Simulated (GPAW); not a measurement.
Computed results, one entry a study.

2H-TaS2 monolayer in an electric field. The cell holds 3 atoms: 2 S and 1 Ta. Its edges and angles: a = 3.343 Å, b = 3.343 Å, c = 17.128 Å, α = 90.0°, β = 90.0°, γ = 120.0°. Vacuum lies along c. The calculation used GPAW, PAW setups; slab in vacuum (and 2 further levels or steps) in GPAW 26.7.0, with mode pw, cutoff 400 eV, PBE, k mesh (9, 9), fermi-dirac smearing, smearing width 0.05 eV, nbands 160, dipole on, probe 4.8 Å, vac 7 Å in one of its runs. The work function, both faces is 5.95 eV. The dipole along the normal is -1.1e-5 e Å, near the numerical noise, the induced dipole per field is 0.272 e Å per V/Å and the out-of-plane polarisability per area, α/(ε0 A) is 5.10 Å. It took 10 runs, 5.8 min in all on 1 thread of Intel Xeon Platinum 8375C at 2.90GHz (Ice Lake), shared host (the runs of this entry). The field induces 0.272 e Å per V/Å, a polarisable thickness α/(ε0 A) of 5.10 Å beside 3.13 Å between the outermost nuclei. A perfect conductor would give the distance between its two image planes; a dielectric of thickness t gives t(1 - 1/ε). The induced dipole is linear in the field over this range. The cell holds an odd number of electrons, so without spin polarisation it must come out metallic and without a moment, whatever its true state. The layer's cell and atoms come from the relaxation; spin-orbit coupling and temperature are left out.

```xyz
3
Lattice="3.3425 0.0000 0.0000 -1.6713 2.8947 0.0000 0.0000 0.0000 17.1284" Properties=species:S:1:pos:R:3
S     0.0000    1.9298    7.0000
Ta    0.0000    0.0000    8.5642
S     0.0000    1.9298   10.1284
```

[Logs are printed without paths, hosts, clocks, repeated set-up lines and the standing remarks that a program may print on its own settings, such as how far it seeks lower states.]

[Hosts, paths, dates, database ids (printed as entryN), source tags and the programs' standing remarks are cut or masked in the printed files.]
